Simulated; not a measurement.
Records of electronic-structure calculations.

```json
{"subject": "Simulated STM of Fe(100)-(3x1)-Bi, hollow site", "lattice_ang": [[8.61, 0.0, 0.0], [0.0, 2.87, 0.0], [0.0, 0.0, 24.7488]], "atoms": [["Fe", 0.0, 0.0, 0.3435], ["Fe", 0.3333, 0.0, 0.3435], ["Fe", 0.6667, 0.0, 0.3435], ["Fe", 0.1667, 0.5, 0.4014], ["Fe", 0.5, 0.5, 0.4014], ["Fe", 0.8333, 0.5, 0.4014], ["Fe", 0.0017, 0.0, 0.4596], ["Fe", 0.3317, 0.0, 0.4596], ["Fe", 0.6667, 0.0, 0.4576], ["Fe", 0.1667, 0.5, 0.5198], ["Fe", 0.5034, 0.5, 0.5151], ["Fe", 0.8299, 0.5, 0.5151], ["Fe", 0.9773, 0.0, 0.5726], ["Fe", 0.356, 0.0, 0.5726], ["Fe", 0.6667, 0.0, 0.5723], ["Bi", 0.1667, 0.5, 0.6454]], "method": "plane-wave DFT, PBE, built-in PAW; Tersoff-Hamann images (and 2 further levels or steps)", "program": "unnamed code", "settings_of_one_run": "cutoff 420 eV, 8×20×1 k-mesh, Fermi-Dirac occupations, smearing width 0.05 eV, collinear spin, surface Fe(100)-(3x1)-Bi, hollow site, biases (-0.3, -1, -2, 0.3, 1, 2) V, heights (3, 5) Å, PAW set soft 2, starting moments on Fe, summing to 37.5 μB", "cost": "4 runs, 82 min in all on 4 threads of Arm Neoverse V1, shared host (the runs of this entry)", "notes": "The run is spin-polarised, with a total moment of 39.08 μB a cell (absolute 41.03). The program’s warnings: moment headroom below auto and xc potential rough in thin density. The in-plane cell was held at the value typed in, not relaxed. Spin-orbit coupling is left out, which matters for the bands of elements this heavy.", "results": {"work_function": "3.90 eV", "filled_states_sample_bias_minus_0p3_v_setpoint_the_mean_density_at_3_a": "corrugation 1.8 Å, highest over Bi", "filled_states_sample_bias_minus_0p3_v_setpoint_the_mean_density_at_5_a": "corrugation 1.3 Å, highest over Bi", "filled_states_sample_bias_minus_1_v_setpoint_the_mean_density_at_3_a": "corrugation 1.8 Å, highest over Bi", "filled_states_sample_bias_minus_1_v_setpoint_the_mean_density_at_5_a": "corrugation 1.4 Å, highest over Bi", "filled_states_sample_bias_minus_2_v_setpoint_the_mean_density_at_3_a": "corrugation 1.9 Å, highest over Bi", "filled_states_sample_bias_minus_2_v_setpoint_the_mean_density_at_5_a": "corrugation 1.4 Å, highest over Bi", "empty_states_sample_bias_plus_0p3_v_setpoint_the_mean_density_at_3_a": "corrugation 1.6 Å, highest over Bi", "empty_states_sample_bias_plus_0p3_v_setpoint_the_mean_density_at_5_a": "corrugation 1.5 Å, highest over Bi", "empty_states_sample_bias_plus_1_v_setpoint_the_mean_density_at_3_a": "corrugation 1.5 Å, highest over Bi", "empty_states_sample_bias_plus_1_v_setpoint_the_mean_density_at_5_a": "corrugation 1.3 Å, highest over Bi", "empty_states_sample_bias_plus_2_v_setpoint_the_mean_density_at_3_a": "corrugation 1.6 Å, highest over Bi", "empty_states_sample_bias_plus_2_v_setpoint_the_mean_density_at_5_a": "corrugation 1.2 Å, highest over Bi"}}
```

[Logs are printed without paths, hosts, clocks, repeated set-up lines and the standing remarks that a program may print on its own settings, such as how far it seeks lower states.]

[Hosts, paths, dates, database ids (printed as entryN), source tags and the programs' standing remarks are cut or masked in the printed files.]
